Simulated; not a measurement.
# λ, α²F and ρ(T) of AgIr in the L11 ordering, part 2 of 3

Aim: how strongly do electrons couple to phonons in AgIr in the L11 ordering, and what resistivity does that give?

DFT PBE, scalar-relativistic, plane waves, PAW.

So far. Step 2 (Relaxation): The largest force is now zero by symmetry and the largest stress component 0.0033 GPa. Step 3 (Tight relaxation): The largest force is now zero by symmetry and the largest stress component 0.0050 GPa, small enough for phonons. The relaxed cell has a = 2.757, c = 14.446 Å (conventional setting).

The structure was built from a prototype and need not be the compound's stable phase.

**4. Lattice stability: q 2×2×2, k 6×6×6**

Before any scattering is computed, the phonons show whether the structure is a minimum.

Contents of input.yaml:

```yaml
crystal:
  lattice:
    - [4.0799573408, 2.1303084456, 2.1303084456]
    - [2.1303084456, 4.0799573408, 2.1303084456]
    - [2.1303084456, 2.1303084456, 4.0799573408]
  atoms:
    - { symbol: Ag, position: [0.0, 0.0, 0.0] }
    - { symbol: Ir, position: [0.5, 0.5, 0.5] }
kpoints:
  mp_grid: { grid: [6, 6, 6] }
hamiltonian:
  xc: pbe
scf:
  occupations: { method: methfessel_paxton, width: 0.2 }
output:
  eigenvalues: true
phonons:
  method: dfpt
  qmesh: [2, 2, 2]
  temperatures: { t_max: 1000, t_step: 50 }
  qpath:
    path:
      - [[0.0, 0.0, 0.0], [0.5, 0.5, 0.5], [0.81511957, 0.18488043, 0.5]]
      - [[0.5, -0.18488043, 0.18488043], [0.5, 0.0, 0.0], [0.0, 0.0, 0.0], [0.34244021, -0.34244021, 0.0]]
      - [[0.65755979, 0.0, 0.34244021], [0.5, 0.0, 0.5], [0.0, 0.0, 0.0]]
    npoints: 10
```

On the command line:

```sh
$ dft run input.yaml --threads 4 --pin off --max-ram 8192MiB --backend cpu --events-out ev --progress --plain --runs-dir out
```

Numbers of over 12 decimals in the logs are rounded to 6 here.

What it wrote:

```text
[...]
Crystal: 2 atoms, lattice volume = 31.704 Å³
Basis set: ecut = 420 eV, 623 PW (Γ), exchange–correlation on 72×72×72 points (8 copies of the dense FFT grid, shifted against one another)
Bands: 22, of which v1, the nominal top of the filled ones, is band 18 counted from 1 (17 counted from 0)
Symmetry: 12 space group operations
k-points: 32 of 216
[...]
SCF iter   1: F=—  HF=-19525.156287 eV  |F-HF|=—  |Δ(HF+E_count)|=         —  Δρ=1.25e-2  dr2=6.90e-2  ethr=1.77e-3  ⟨swp⟩=4.2  Hψ=2580  notcnv=0
[...]
SCF iter  11: F=-19525.138983 eV  HF=-19525.138983 eV  |F-HF|=0.00e0  |Δ(HF+E_count)|=    0.00e0  S|Δr|=    0.00e0  Δρ=4.66e-8  dr2=5.90e-13  ethr=1.00e-12  ⟨swp⟩=5.2  Hψ=2906  notcnv=0
SCF 1 converged in 11 iterations: F = -19525.138983 eV  dr2 = 5.90e-13
[...]
SCF iter   1: F=—  HF=-19525.138983 eV  |F-HF|=—  |Δ(HF+E_count)|=         —  Δρ=1.82e-7  dr2=6.77e-12  ethr=9.17e-9  ⟨swp⟩=3.5  Hψ=4738  notcnv=0
eigensolver tolerance schedule: the retry pair's looser diagonalisation over-reported the residual by 487688.95 of it (diagonalisation noise at an unbounded share of the residual, at the tolerance the schedule requests for it); recorded, not acted on — ethr = c·dr2/N_el stays at c = 1.0e-1
[...]
SCF iter   2: F=-19525.138983 eV  HF=-19525.138983 eV  |F-HF|=0.00e0  |Δ(HF+E_count)|=   3.29e-9  S|Δr|=    0.00e0  Δρ=1.01e-7  dr2=1.86e-12  ethr=1.00e-12  ⟨swp⟩=6.0  Hψ=2930  notcnv=0
SCF 2 converged in 2 iterations: F = -19525.138983 eV  dr2 = 1.86e-12
phonons: the bands overlap, so this run is a metal and interpolates without the dipole-dipole term. If the crystal is really an insulator or semiconductor, its LO-TO splitting is missing
NSCF: frozen V_eff on 32 k-points
WARN: eigensolver did not converge in 2 slots of this pass, the one above among them; of largest residual over every band (k=4): 1 band(s) unlocked (lowest unlocked band 21, counted from 0; max residual 2.92e-5 eV among the unlocked bands, 2.92e-5 eV over every band); of lowest unlocked band (k=4): band 21
[...]
DFPT response loops at q = (0, 0, 0) (fractional): preconditioner auto → Kerker (q_TF=auto, 2.787 Å⁻¹) (partly filled bands, converged f_vac=0.000); β = 1.00, the filter's whole step (`scf.mixing.beta` (0.50) is not read by the response loops under this deck's `scf.mixing.preconditioner`; to damp them name `kerker` or `kerker_dos`, under which they read `scf.mixing.beta`, and type it under 1.00, their step now; both keys bind the ground state too); Broyden in place of MSR1
[...]
SCF converged after 11 iterations
Stability not checked: this state was not tested for a lower state beside it, because cold or Methfessel-Paxton smearing, or corrected tetrahedra, fill the levels in a way that the test cannot read (fill_not_monotonic; see scf.lower_state_search)
Free energy (F): -19525.138983 eV
[...]
Internal energy: -19525.134465 eV  (E = F + TS)
E sigma→0 (E₀):  -19525.137854 eV
Entropy (-TS):   -0.004519 eV (-2.259 meV/atom)
Fermi energy:    20.360905 eV
Step filling:    the computed levels leave a gap of 0.0091 eV = 0.0 smearing widths at the electron count; against every level under it full and every level over it empty, smearing changes F+E_penalty+E_count by -1.710 meV and its σ→0 estimate by -0.580 meV
[...]
--- Band table (eV; the first three rows and the last of 32) ---
  k-point 0: bands = [... 14 lower, 16.7095, 18.0860, 18.0860, 19.6751, 20.6497, 20.6497, 25.0653, 35.0649]
  k-point 1: bands = [... 14 lower, 16.7580, 17.5197, 18.2777, 18.7578, 20.3814, 22.8153, 25.3793, 35.1725]
  k-point 2: bands = [... 14 lower, 17.2359, 17.2704, 19.0962, 19.8401, 20.6243, 24.3258, 27.7577, 29.6831]
  k-point 31: bands = [... 14 lower, 17.0476, 17.0476, 17.7608, 17.7608, 20.3942, 20.3942, 30.9715, 32.6673]
--- Phonons (Γ-DFPT): 2 representative perturbations + reference (Σ response iterations 6) ---
  ASR residual: 2.713e-5 → 0.000e0 eV/Å²; symmetrization residual: 2.421e-5 eV/Å²
  ASR residual per site (eV/Å²): 1.94e-5 2.71e-5
  Γ frequencies (cm⁻¹): 0.00 0.00 0.00 71.42 71.42 184.74
--- Phonons (arbitrary-q DFPT): 4 irreducible q on the 2×2×2 mesh ---
  q = [0.0000, 0.0000, 0.0000] (star 1, of the zone-centre solve; hermiticity 1.29e-5, symmetrization 4.86e-13): -0.00 -0.00 0.00 71.42 71.42 184.74
  q = [0.0000, 0.0000, -0.5000] (star 3, 4 solved perturbations in 360 linear systems a pass and spin channel, the states on 112 of 216 k-point pairs; hermiticity 8.22e-7, symmetrization 4.17e-13): -113.27 65.33 98.72 127.12 128.67 224.03
[...]
q = [-0.5000, -0.5000, -0.5000] (star 1, 2 solved perturbations on 68 of 216 k-point pairs; hermiticity 1.59e-12, symmetrization 3.01e-12): 42.84 42.84 63.84 63.84 112.61 152.35
  sum rule: each row above includes the acoustic sum rule's correction from the zone centre's row sums; it moved no ω² by more than (0.26 cm⁻¹)²
  mesh force constants: q→R imaginary residual 1.80e-17; ASR residual 2.713e-5 → 0.000e0 eV/Å²; symmetrization residual 5.329e-15 eV/Å²
  interpolated dispersion: 73 rows × 6 modes
  density of states and harmonic sums: on the 26×26×26 q-mesh, interpolated from the force constants of a 2×2×2 supercell (no non-analytic term)
  largest difference from the sums on the solved wave vectors: F 3.36e-2 eV, S 4.20e-5 and C_V 9.06e-6 eV/K
  zero-point energy: 0.036536 eV/cell   skipped modes (ω ≤ 0): 1666, of them read as no rigid motion or as one in doubt: 1663 (1.027e0 modes/cell left out, lowest -120.24 cm⁻¹)   left out of the sums: 1.71e-1 of the cell's modes: C_V's classical limit lies that fraction below 3 k_B per atom; for a crystal, a wire or a layer, F and S can be off by more, and a phonons.interpolated_qmesh denser along its periods is the remedy for the sampling
```

Run time: 24 s. Hardware: 4 threads of Intel Xeon Platinum 8488C (Sapphire Rapids), shared host; peak memory 0.7 GiB.

Numbers from this step:

```yaml
share_of_imaginary_modes_in_the_plain_interpolation_between_solved_wavevectors: 0.17
highest_frequency_solved_or_plainly_interpolated: 226.5 cm⁻¹
```

Solved on the 2×2×2 mesh alone; all other wavevectors are interpolated. Phonon branches along the path, in cm⁻¹:

```csv
point,branch 1,branch 2,branch 3,branch 4,branch 5,branch 6
Γ,0,0,0,71,71,185
halfway,28,28,69,69,70,174
T,43,43,64,64,113,152
halfway,-82,72,90,113,146,174
H2,-74,-18,65,135,185,200
jump to H0,-74,-18,65,135,185,200
halfway,-94,61,62,133,159,214
L,-113,65,99,127,129,224
halfway,-75,32,72,101,163,164
Γ,0,0,0,71,71,185
halfway,-76,-21,76,120,158,177
S0,-69,-32,64,135,188,198
jump to S2,-69,-32,64,135,188,198
halfway,-107,68,75,141,151,219
F,-120,70,88,132,144,226
halfway,-80,53,62,106,158,169
Γ,0,0,0,71,71,185
```

The phonon branches as a text plot (rows in cm⁻¹; labels by their first letter):

```
    219 |                 ******                    ******
    205 |           **** *      *             ******      *
    190 |*         *   **        *    ***    *  **         *    *
    176 | **      *   *  *         ***   ** *  *  *         ****
    161 |   *        *    *      **        ** *    *       **
    147 |    ********      *    *  *         *      *******  *
    133 |       *  *************          *  ******* *****
    118 |    ***  *            **   *       *             **  *
    104 |   *   **           **  **      * *                **
     89 |      *****        *  **  ***    *          *****    **
     75 |***  **  *****    *     **  ***** *****    ***** **   **
     60 |   *** **   * *********   *      *     ****     ****
     46 | * ****      *         **  *                       ***
     31 |  *  *                   *  *   *                    **
     17 |**                        **** *         *             *
      3 |*                            **
    -12 |      *       * *           *  ***  **                 *
    -26 |                                * **  *               *
    -41 |               *           *     *     **            *
    -55 |       *       *          *            **
    -70 |        *     * *        *        **                *
    -84 |         *   *          *           ***  *         *
    -99 |          ***    **    *                  *      **
   -113 |                   ****                    ******
         Γ   T        H|H    L         Γ         S|S   F        Γ
```

Lowest modes at the softest wavevector of the mesh. Modes at q = (0.500, 0.000, 0.500), with each element's share of the kinetic energy (negative means imaginary):

```csv
mode,frequency (cm⁻¹),Ag %,Ir %
1,-120.2,10,90
2,69.6,10,90
3,88.4,20,80
4,132.1,80,20
5,144.2,83,17
6,226.5,97,3
```

Displacements in mode 1 (-120.2 cm⁻¹), the largest set to 1, in the home cell:
```
Ag1  0.31  0.25  0.31
Ir2  0.38 -1.00  0.38
```

Displacements in mode 4 (132.1 cm⁻¹), the largest set to 1, in the home cell:
```
Ag1 -1.00  0.00  1.00
Ir2 -0.37  0.00  0.37
```

Among the solved wavevectors the lowest mode, translations apart, is -120 cm⁻¹, imaginary.

**5. Phonons by linear response: q 3×3×3, k 9×9×9**

An imaginary mode on so few k-points may come from the sampling, so the phonons are repeated with another q and k mesh.

input.yaml, as its differences from that of step 4:

```diff
@@ -9,3 +9,3 @@
 kpoints:
-  mp_grid: { grid: [6, 6, 6] }
+  mp_grid: { grid: [9, 9, 9] }
 hamiltonian:
@@ -18,3 +18,3 @@
   method: dfpt
-  qmesh: [2, 2, 2]
+  qmesh: [3, 3, 3]
   temperatures: { t_max: 1000, t_step: 50 }
```

What it wrote:

```text
[...]
Crystal: 2 atoms, lattice volume = 31.704 Å³
Basis set: ecut = 420 eV, 623 PW (Γ), exchange–correlation on 72×72×72 points (8 copies of the dense FFT grid, shifted against one another)
Bands: 22, of which v1, the nominal top of the filled ones, is band 18 counted from 1 (17 counted from 0)
Symmetry: 12 space group operations
k-points: 85 of 729
[...]
SCF iter   1: F=—  HF=-19525.143624 eV  |F-HF|=—  |Δ(HF+E_count)|=         —  Δρ=9.37e-3  dr2=4.54e-2  ethr=1.77e-3  ⟨swp⟩=4.2  Hψ=6814  notcnv=0
[...]
SCF iter  10: F=-19525.132331 eV  HF=-19525.132331 eV  |F-HF|=0.00e0  |Δ(HF+E_count)|=  2.22e-10  S|Δr|=    0.00e0  Δρ=1.60e-7  dr2=9.11e-12  ethr=1.00e-12  ⟨swp⟩=4.3  Hψ=8809  notcnv=0
SCF 1 converged in 10 iterations: F = -19525.132331 eV  dr2 = 9.11e-12
[...]
SCF iter   2: F=-19525.132331 eV  HF=-19525.132331 eV  |F-HF|=7.28e-12  |Δ(HF+E_count)|=   4.15e-9  S|Δr|=    0.00e0  Δρ=1.53e-7  dr2=4.60e-12  ethr=1.00e-12  ⟨swp⟩=3.3  Hψ=8057  notcnv=0
SCF 2 converged in 2 iterations: F = -19525.132331 eV  dr2 = 4.60e-12
[...]
SCF converged after 10 iterations
[...]
Free energy (F): -19525.132331 eV
[...]
Internal energy: -19525.127727 eV  (E = F + TS)
E sigma→0 (E₀):  -19525.131180 eV
Entropy (-TS):   -0.004603 eV (-2.302 meV/atom)
Fermi energy:    20.338353 eV
[...]
--- Band table (eV; the first three rows and the last of 85) ---
  k-point 0: bands = [... 14 lower, 16.7081, 18.1134, 18.1134, 19.6706, 20.6603, 20.6603, 25.0631, 35.0768]
  k-point 1: bands = [... 14 lower, 16.7393, 17.7795, 18.4075, 18.7625, 20.5341, 21.9861, 25.1464, 35.7072]
  k-point 2: bands = [... 14 lower, 16.7491, 17.5742, 17.9301, 19.3264, 20.2179, 23.4519, 25.9382, 33.4074]
  k-point 84: bands = [... 14 lower, 16.9605, 17.5602, 17.8894, 18.1691, 20.3483, 20.3871, 31.3791, 32.8523]
[...]
ASR residual: 6.376e-5 → 0.000e0 eV/Å²; symmetrization residual: 2.230e-5 eV/Å²
  ASR residual per site (eV/Å²): 3.05e-5 6.38e-5
  Γ frequencies (cm⁻¹): 0.00 0.00 0.00 76.08 76.08 185.35
--- Phonons (arbitrary-q DFPT): 6 irreducible q on the 3×3×3 mesh ---
[...]
interpolated dispersion: 73 rows × 6 modes
[...]
zero-point energy: 0.044789 eV/cell   skipped modes (ω ≤ 0): 3   left out of the sums: 2.54e-5 of the cell's modes: C_V's classical limit lies that fraction below 3 k_B per atom; for a crystal, a wire or a layer, F and S can be off by more, and a phonons.interpolated_qmesh denser along its periods is the remedy for the sampling
```

Run time: 3.9 min. Hardware: 4 threads; peak memory 1.6 GiB; 15 min of CPU time.

Numbers from this step:

* zero point energy: 0.04479 eV/cell
* share of imaginary modes in the plain interpolation between solved wavevectors: 0
* highest frequency, solved or plainly interpolated: 226.1 cm⁻¹
* Debye temperature (second moment): 240 K

Solved on the 3×3×3 mesh alone; all other wavevectors are interpolated. The phonon branches at the labelled points (cm⁻¹):

```csv
point,branch 1,branch 2,branch 3,branch 4,branch 5,branch 6
Γ,0,0,0,76,76,185
halfway,26,26,68,71,71,174
T,43,43,62,62,113,152
halfway,83,87,95,114,155,174
H2,87,92,116,147,184,198
jump to H0,87,92,116,147,184,198
halfway,77,94,132,132,157,213
L,70,91,126,128,141,224
halfway,39,70,104,107,160,165
Γ,0,0,0,76,76,185
halfway,35,82,116,122,155,178
S0,86,94,117,146,188,195
jump to S2,86,94,117,146,188,195
halfway,76,97,105,150,162,218
F,69,85,112,129,169,226
halfway,43,64,107,108,160,169
Γ,0,0,0,76,76,185
```

The phonon branches as a text plot (rows in cm⁻¹; labels by their first letter):

```
    221 |                  ****                     *****
    212 |                 *    *                   *     *
    203 |           ***  *      *             *****       *
    193 |          *   **                    *
    184 |**            *         *   *****      ***        *   **
    174 |  *      *   *  *          *     * *                 *
    165 |            *            **       *   *   ******** **
    155 |   ***********   *      *         ** *    *       **
    146 |              **  *    *  *         *    * *        *
    137 |           *    *******             *****   *
    127 |       *  *     ****** *         *  *****    ****
    118 |    ***  *    **      ***  *       *     *      ***  *
    108 |            **          **      * *       ******   *
     99 |   *   *** *              * *    **  **** **        * *
     89 |      ** **************   **    *   *    *  ***      *
     80 |*       **      **     **   **** * *   ** **   ***   ***
     71 | **  ****         ****   * *      *   *     ****  *
     61 |   *****              *   *     *               ** *  *
     52 |     **                **   *    *   *            * *
     42 | * ***                   * *        *              * *
     33 |                          * *  **  *                * **
     24 |  *                        * * *  *                  *
     14 |**                          **  **                    **
      5 |*                            ***                       *
         Γ   T        H|H    L         Γ         S|S   F        Γ
```

Lowest modes at the softest wavevector of the mesh. Modes at q = (0.333, 0.333, 0.333), with each element's share of the kinetic energy:

```csv
mode,frequency (cm⁻¹),Ag %,Ir %
1,33.6,22,78
2,33.6,22,78
3,67.8,78,22
4,67.8,78,22
5,88.9,25,75
6,166.3,75,25
```

Displacements in mode 1 (33.6 cm⁻¹), the largest set to 1, in the home cell:
```
Ag1 -0.29 -0.43  0.72
Ir2  0.40  0.60 -1.00
```

Displacements in mode 6 (166.3 cm⁻¹), the largest set to 1, in the home cell:
```
Ag1 1.00 1.00 1.00
Ir2 0.43 0.43 0.43
```

Among the solved wavevectors the lowest mode, translations apart, is 33.6 cm⁻¹, so these are real on this k mesh. This mesh lacks the wavevector at which the coarser one was unstable.

(Part 2 of 3 ends here.)

[Logs are printed without paths, hosts, clocks, repeated set-up lines and the standing remarks that a program may print on its own settings, such as how far it seeks lower states.]

[Hosts, paths, dates, database ids (printed as entryN), source tags and the programs' standing remarks are cut or masked in the printed files.]
